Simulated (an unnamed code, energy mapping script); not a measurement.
## CsCrBr3 in a distorted perovskite structure: exchange couplings from total energies (octahedra turned by 6°)

Wanted: the magnetic order of CsCrBr3 in a distorted perovskite structure, its couplings and an estimate of its ordering temperature, by PBEsol+U (3.32 eV).

Calculated with the unnamed code; PBEsol with U = 3.32 eV on Cr d, ortho-atomic projectors; plane waves, U on orthogonalised atomic orbitals unless named otherwise, collinear spin, no spin–orbit coupling.

### Step 1. Set-up

It takes space group P4/mbm (No. 127, tetragonal). The conventional cell has a = 7.440 Å, b = 7.440 Å, c = 5.290 Å, α = 90.00°, β = 90.00°, γ = 90.00°. Cs has 12 Br at 3.54 to 3.93 Å nearest. Cr has 6 Br at 2.64 Å nearest. Br has 2 Cr at 2.64 Å and 4 Cs at 3.72 Å nearest. Br has 2 Cr at 2.64 Å and 4 Cs at 3.54 to 3.93 Å nearest. perovskite prototype, lattice guessed from radii. Farther neighbours and most contacts between anions are not listed.

Structure file:

```cif
data_structure
_symmetry_space_group_name_H-M 'P4/mbm'
_symmetry_Int_Tables_number 127
_cell_length_a 7.4396
_cell_length_b 7.4396
_cell_length_c 5.2896
_cell_angle_alpha 90.000
_cell_angle_beta 90.000
_cell_angle_gamma 90.000
_cell_volume 292.77
loop_
_atom_site_label
_atom_site_type_symbol
_atom_site_symmetry_multiplicity
_atom_site_Wyckoff_symbol
_atom_site_fract_x
_atom_site_fract_y
_atom_site_fract_z
_atom_site_occupancy
Cs1 Cs 2 c 0.00000 0.50000 0.50000 1
Cr1 Cr 2 a 0.00000 0.00000 0.00000 1
Br1 Br 2 b 0.00000 0.00000 0.50000 1
Br2 Br 4 g 0.27628 0.22372 0.00000 1
```

This cell was built for the study (perovskite prototype, lattice guessed from radii), not taken from an experiment; the compound need not form in this structure.

The parent cell was relaxed beforehand in the unnamed code under PBEsol with U = 3.15 eV on Cr d, ortho-atomic projectors, from parallel moments.

This cell differs from the relaxed one by: octahedra turned by 6°. The bonds from the magnetic cation to the anions keep their length, so the cell shrinks in the plane.

The U corrects the self-interaction that lets semilocal functionals spread d and f electrons too far. Its value here is typed, not computed.

### Step 2. A run to fix the orbital filling

A corrected shell can settle in several orbital fillings. One parallel run, with an occupation width a fifth wider than the orders use, therefore is to supply the occupation matrices. All orders start from them.

Contents of input.yaml:

```yaml
crystal:
  lattice:
    - [5.2606257427, 5.2606257427, 0.0]
    - [-5.2606257427, 5.2606257427, 0.0]
    - [0.0, 0.0, 5.28960274]
  atoms:
    - { symbol: Cs, position: [0.0, 0.5, 0.5] }
    - { symbol: Cs, position: [0.5, 0.0, 0.5] }
    - { symbol: Cr, position: [0.0, 0.0, 0.0], spin: 3.0 }
    - { symbol: Cr, position: [0.5, 0.5, 0.0], spin: 3.0 }
    - { symbol: Br, position: [0.0, 0.0, 0.5] }
    - { symbol: Br, position: [0.5, 0.5, 0.5] }
    - { symbol: Br, position: [0.276276059, 0.223723941, 0.0] }
    - { symbol: Br, position: [0.723723941, 0.776276059, 0.0] }
    - { symbol: Br, position: [0.223723941, 0.723723941, 0.0] }
    - { symbol: Br, position: [0.776276059, 0.276276059, 0.0] }
magnetization:
  spin_polarized: true
kpoints:
  mp_grid: { grid: [5, 5, 7] }
hamiltonian:
  xc: pbesol
  hubbard:
    sites: [{ species: Cr, l: d, u_eff: 3.32 }]
    projectors: ortho-atomic
scf:
  occupations: { method: fermi_dirac, width: 0.06 }
output:
  eigenvalues: true
```

On the command line:

```console
$ dft run input.yaml --threads 4 --pin off --max-ram 8192MiB --backend cpu --events-out ev --progress --plain --runs-dir out
```

Numbers of over 12 decimals in the logs are rounded to 6 here.

The program printed:

```text
Engine: dft, aarch64-unknown-linux-gnu
Pseudopotentials: kind: paw
Pseudopotential: Cs, paw, valence charge 9, recommended cutoff 420 eV (normal), Cs.paw
Pseudopotential: Cr, paw, valence charge 14, recommended cutoff 420 eV (normal), Cr.paw
Pseudopotential: Br, paw, valence charge 7, recommended cutoff 420 eV (normal), Br.paw
Functional definition: PBEsol
  exchange = pbesol_x
  correlation = pbesol_c
Crystal: 10 atoms, lattice volume = 292.771 Å³
Basis set: ecut = 420 eV, 5729 PW (Γ)
Bands: 57, of which v1, the nominal top of the filled ones, is band 44 counted from 1 (43 counted from 0)
Symmetry: 16 space group operations
Space group: P4/mbm (ITA 127), of the structure as read, at distance tolerance 6.6e-5 Å
Magnetic group: BNS 127.387 (UNI 1047), of the structure as read, at distance tolerance 6.6e-5 Å
k-points: 24 of 175
Non-local potential: Cs, projectors of the file, l = 0: 3, l = 1: 2, l = 2: 2, l = 3: 2
Non-local potential: Cr, projectors of the file, l = 0: 3, l = 1: 2, l = 2: 3, l = 3: 1
Non-local potential: Br, projectors of the file, l = 0: 2, l = 1: 2, l = 2: 2
PAW form: soft (Blöchl's): semilocal exchange-correlation on the pseudo side does not see the compensation charge
PAW frozen core: Cs, regenerated for the run's functional, and the local potential with it (the file was generated under x = pbe(κ = 0.804, μ = 0.219515), c = pbe(β = 0.066725))
PAW frozen core: Cr, regenerated for the run's functional, and the local potential with it (the file was generated under x = pbe(κ = 0.804, μ = 0.219515), c = pbe(β = 0.066725))
PAW frozen core: Br, regenerated for the run's functional, and the local potential with it (the file was generated under x = pbe(κ = 0.804, μ = 0.219515), c = pbe(β = 0.066725))
PAW one-centre angular grid: Cs, 194 points (default); XC on 64 Gauss nodes
PAW one-centre angular grid: Cr, 590 points (default); XC on 64 Gauss nodes
PAW one-centre angular grid: Br, 110 points (default); XC on 64 Gauss nodes
Initial density: superposition of atomic densities (chi_scale 0.1, normalization cell, long waves kept (reshape's long-wave potential 0.00 eV rms))
Starting moments: Σ|m| = 6 μB on 2 of 10 sites
Initial wavefunctions: pseudopotential atomic-orbital guess
Functional: x = pbesol(κ = 0.804, μ = 0.123457), c = pbesol(β = 0.046)
SCF iter   1: F=—  HF=-34297.306224 eV  |F-HF|=—  |Δ(HF+E_count)|=         —  Δρ=3.68e-2 (↑3.68e-2 ↓1.97e-2)  dr2=5.70e0  dr2_m=1.56e0  M=8.000 μB ∫|m|=8.728 μB  β_m=1.00  ethr=3.10e-3  ⟨swp⟩=10.5  Hψ=13142  notcnv=0  defer=14
preconditioner: auto → Kerker (q_TF=auto, 2.233 Å⁻¹)  [metal: Δε(μ)=0.044 eV  Ē_g=9.449 eV  σ=0.060 eV  W_gap=0.18  n_scr=62 (ndim 8)  ℏωp=17.9 eV  f_vac=0.000  D(μ)=2.10/eV (n_scr^D=4)]
[...]
spin=Collinear: Kerker preconditioning applied to the charge; magnetization (m = ρ↑ − ρ↓) channel mixes plain (no charge-response kernel on spin).
[...]
an SCF along what the orbitals of the run's state read of its open shells (or to have them read: on a GPU, or by another smearing), with 8 of the crystal's symmetry operations given up (36 k-points in place of 24), reached no lower state that the run goes on to. This is no proof of a minimum
[...]
spin=Collinear: Kerker preconditioning applied to the charge; magnetization (m = ρ↑ − ρ↓) channel mixes plain (no charge-response kernel on spin).
[...]
an SCF along what the orbitals of the run's state read of its open shells (or to have them read: on a GPU, or by another smearing), with 8 of the crystal's symmetry operations given up (36 k-points in place of 24), reached no lower state that the run goes on to. This is no proof of a minimum
SCF converged after 16 iterations
an eigenvalue changed by more than its tolerance at an iteration that met the thresholds in force, so the SCF went on 1 time: the last check found none over its tolerance
Magnetization: 8.0000 μB (48.0000 up, 40.0000 down)
Absolute magnetization: 8.9226 μB (∫|ρ↑−ρ↓|, with the PAW one-centre terms)
Spin contamination: 0.2683 ħ² per cell (⟨S²⟩ above its minimum at these occupations)
Per-site moments (μB) at R_I (Å): [(0.00230955, 1.460484), (0.00230955, 1.460484), (3.736026, 1.090981), (3.736026, 1.090981), (-0.059531, 1.090981), (-0.059531, 1.090981), (-0.061847, 1.090981), (-0.061847, 1.090981), (-0.061847, 1.090981), (-0.061847, 1.090981)]
Free energy (F): -34297.062447 eV
Harris-Foulkes:  -34297.062447 eV  (|F-HF|=0.00e0)
Internal energy: -34297.040041 eV  (E = F + TS)
E sigma→0 (E₀):  -34297.051244 eV
Entropy (-TS):   -0.022406 eV (-2.241 meV/atom)
Fermi energy:    5.406279 eV
--- Per-component energies (eV) ---
  E_band       = -765.190485
  E_kinetic    = 1772.371742
  E_local      = -6526.227318  (includes V_loc(G=0)·N_el)
  E_nonlocal   = 661.840445
  E_hartree    = 2586.179532
  E_xc         = -2189.894505
  E_vxc        = -1227.898261  (∫ρ·V_xc dr)
  E_hubbard    = 2.401403  (on-site DFT+U / exact-exchange correction)
  E_vhub       = -10.928083  (the Hubbard potential's part of the band-sum identity)
  E_paw        = -25529.922103  (= ΣΔE_a)
  E_vpaw       = -606.707469  (= ΣTr[D̂ρ^β])
  E_aug_tail   = 0.000722  (compensation charges beyond the density's cutoff)
  E_ewald      = -5074.951899
  E_core_change = 1.161941  (= ΣΔE_core)
  E_smearing   = -0.022406  (= −TS)
  E_closure    = -0.000000  (closes the sum)
  Σ components = -34297.062447   (vs F -34297.062447, Δ=0.00e0)
--- Band table (eV; the first three rows and the last of 48) ---
  k-point 0 ↑: bands = [... 40 lower, 3.9381, 3.9618, 3.9618, 3.9635, 4.0917, 4.0917, 4.3661, 4.3672, ... 9 higher]
  k-point 1 ↑: bands = [... 40 lower, 3.9300, 3.9715, 3.9715, 3.9972, 4.1277, 4.1277, 4.3724, 4.7529, ... 9 higher]
  k-point 2 ↑: bands = [... 40 lower, 3.9966, 4.0366, 4.0804, 4.0804, 4.1889, 4.1889, 4.3925, 5.0935, ... 9 higher]
  k-point 23 ↓: bands = [... 40 lower, 9.1566, 9.2669, 9.7696, 9.8097, 9.8219, 9.8512, 9.9702, 10.0378, ... 9 higher]
Occupation matrices written to <dir>
```

Run time: 2.9 min. Hardware: 4 threads of Arm Neoverse V1, shared host; peak memory 3.1 GiB.

Reading the cycles: dr2 is the Hartree energy of the density residual (eV), the measure of convergence; HF is the Harris–Foulkes estimate of the energy, which meets the free energy F at convergence.

This step gave:

| Property | Result |
| --- | --- |
| final state | ferromagnetic |
| electrons in the corrected shells | 4.738, 4.738 e |
| largest moment | 3.736 μB |

### Step 3. Parallel start in cell A (10 atoms)

The parallel order is the zero of energy for this cell and mesh.

This run holds the same structure in another cell (a 7.440 → 5.290 Å, c 5.290 → 7.440 Å).

Contents of input.yaml:

```yaml
crystal:
  lattice:
    - [0.0, 0.0, 5.28960274]
    - [5.2606257427, 5.2606257427, 0.0]
    - [-5.2606257427, 5.2606257427, 0.0]
  atoms:
    - { symbol: Cs, position: [0.5, 0.0, 0.5] }
    - { symbol: Cs, position: [0.5, 0.5, 0.0] }
    - { symbol: Cr, position: [0.0, 0.0, 0.0], spin: 3.0 }
    - { symbol: Cr, position: [0.0, 0.5, 0.5], spin: 3.0 }
    - { symbol: Br, position: [0.5, 0.0, 0.0] }
    - { symbol: Br, position: [0.5, 0.5, 0.5] }
    - { symbol: Br, position: [0.0, 0.276276059, 0.223723941] }
    - { symbol: Br, position: [0.0, 0.723723941, 0.776276059] }
    - { symbol: Br, position: [0.0, 0.223723941, 0.723723941] }
    - { symbol: Br, position: [0.0, 0.776276059, 0.276276059] }
magnetization:
  spin_polarized: true
kpoints:
  mp_grid: { grid: [7, 5, 5] }
hamiltonian:
  xc: pbesol
  hubbard:
    sites:
      - { species: Cr, l: d, u_eff: 3.32 }
      - { site: 2, l: d, u_eff: 3.32, starting_ns: [{ spin: up, occupation_matrix: cr3_major }, { spin: down, occupation_matrix: cr3_minor }] }
      - { site: 3, l: d, u_eff: 3.32, starting_ns: [{ spin: up, occupation_matrix: cr4_major }, { spin: down, occupation_matrix: cr4_minor }] }
    projectors: ortho-atomic
    occupation_matrices:
      cr3_major:
        matrix:
          - [0.716, 0.0, 0.0, 0.0, 0.0]
          - [0.0, 0.995, 0.0, 0.0, 0.0]
          - [0.0, 0.0, 0.995, 0.0, 0.0]
          - [0.0, 0.0, 0.0, 0.726, 0.061]
          - [0.0, 0.0, 0.0, 0.061, 0.981]
      cr3_minor:
        matrix:
          - [0.109, 0.0, 0.0, 0.0, 0.0]
          - [0.0, 0.036, 0.0, 0.0, 0.0]
          - [0.0, 0.0, 0.036, 0.0, 0.0]
          - [0.0, 0.0, 0.0, 0.107, -0.013]
          - [0.0, 0.0, 0.0, -0.013, 0.038]
      cr4_major:
        matrix:
          - [0.716, 0.0, 0.0, 0.0, 0.0]
          - [0.0, 0.995, 0.0, 0.0, 0.0]
          - [0.0, 0.0, 0.995, 0.0, 0.0]
          - [0.0, 0.0, 0.0, 0.726, -0.061]
          - [0.0, 0.0, 0.0, -0.061, 0.981]
      cr4_minor:
        matrix:
          - [0.109, 0.0, 0.0, 0.0, 0.0]
          - [0.0, 0.036, 0.0, 0.0, 0.0]
          - [0.0, 0.0, 0.036, 0.0, 0.0]
          - [0.0, 0.0, 0.0, 0.107, 0.013]
          - [0.0, 0.0, 0.0, 0.013, 0.038]
scf:
  occupations: { method: fermi_dirac, width: 0.05 }
output:
  eigenvalues: true
```

The program printed:

```text
[...]
Crystal: 10 atoms, lattice volume = 292.771 Å³
Basis set: ecut = 420 eV, 5729 PW (Γ)
Bands: 57, of which v1, the nominal top of the filled ones, is band 44 counted from 1 (43 counted from 0)
Symmetry: 16 space group operations
[...]
k-points: 24 of 175
[...]
Starting moments: Σ|m| = 6 μB on 2 of 10 sites
[...]
SCF iter   1: F=—  HF=-34297.905602 eV  |F-HF|=—  |Δ(HF+E_count)|=         —  Δρ=3.50e-2 (↑3.50e-2 ↓2.05e-2)  dr2=5.13e0  dr2_m=1.53e0  M=8.000 μB ∫|m|=8.710 μB  β_m=1.00  ethr=3.10e-3  ⟨swp⟩=10.9  Hψ=13382  notcnv=0  defer=18
[...]
SCF iter  15: F=-34297.058922 eV  HF=-34297.058923 eV  |F-HF|=4.37e-8  |Δ(HF+E_count)|=   1.54e-7  Δρ=2.57e-6 (↑2.57e-6 ↓1.46e-6)  dr2=9.25e-8  dr2_m=1.96e-9  M=8.000 μB ∫|m|=8.937 μB  ethr=1.14e-10  ⟨swp⟩=13.5  Hψ=12867  notcnv=0
SCF 1 converged in 15 iterations: F = -34297.058922 eV  dr2 = 9.25e-8
[...]
SCF converged after 15 iterations
Magnetization: 8.0000 μB (48.0000 up, 40.0000 down)
Absolute magnetization: 8.9224 μB (∫|ρ↑−ρ↓|, with the PAW one-centre terms)
[...]
Per-site moments (μB) at R_I (Å): [(0.00231346, 1.460484), (0.00231346, 1.460484), (3.736001, 1.090981), (3.736001, 1.090981), (-0.059617, 1.090981), (-0.059617, 1.090981), (-0.061759, 1.090981), (-0.061759, 1.090981), (-0.061759, 1.090981), (-0.061759, 1.090981)]
Free energy (F): -34297.058922 eV
[...]
Internal energy: -34297.042373 eV  (E = F + TS)
E sigma→0 (E₀):  -34297.050648 eV
Entropy (-TS):   -0.016549 eV (-1.655 meV/atom)
Fermi energy:    5.405817 eV
[...]
--- Specified on-site occupations, and those of the state reported ---
  electrons in the specified blocks: 9.4780 specified, 9.4766 found
  site 2 (l=d) ↑: largest change of an orbital's occupation 0.0017; electrons 4.4130 specified, 4.4120 found; spectral distance 0.0023
[...]
site 2 (l=d) ↓: largest change of an orbital's occupation 0.0004; electrons 0.3260 specified, 0.3263 found; spectral distance 0.0007
[...]
--- Band table (eV; the first three rows and the last of 48) ---
  k-point 0 ↑: bands = [... 40 lower, 3.9394, 3.9620, 3.9620, 3.9634, 4.0916, 4.0916, 4.3628, 4.3704, ... 9 higher]
  k-point 1 ↑: bands = [... 40 lower, 3.6926, 3.9633, 3.9715, 3.9797, 4.0671, 4.0821, 4.4206, 4.5455, ... 9 higher]
  k-point 2 ↑: bands = [... 40 lower, 3.7589, 3.8488, 3.9039, 3.9139, 4.0395, 4.0586, 4.4818, 4.5231, ... 9 higher]
  k-point 23 ↓: bands = [... 40 lower, 9.1580, 9.2682, 9.7709, 9.8093, 9.8214, 9.8525, 9.9697, 10.0373, ... 9 higher]
Occupation matrices written to <dir>
```

The job ended after 24 s (4 threads; peak memory 1.2 GiB; 90 s of CPU time).

Spin moment in the sphere by atom:

```tsv
atom	spin moment in the sphere (μB)
Cs1	0.00
Cs2	0.00
Cr3	3.74
Cr4	3.74
Br5	-0.06
Br6	-0.06
Br7	-0.06
Br8	-0.06
Br9	-0.06
Br10	-0.06
```

The run ends ferromagnetic.

(Continued in part 2 of 2.)

[Logs and program files are shortened in this print: banners, set-up blocks, solver, clock and traceback lines can be left out without a mark of their own.]

[Logs are printed without paths, hosts, clocks, repeated set-up lines and the standing remarks that a program may print on its own settings, such as how far it seeks lower states.]

[Hosts, paths, dates, database ids (printed as entryN), source tags and the programs' standing remarks are cut or masked in the printed files.]

[Where a cell is said to come from a database of computed structures, the database is the Materials Project.]
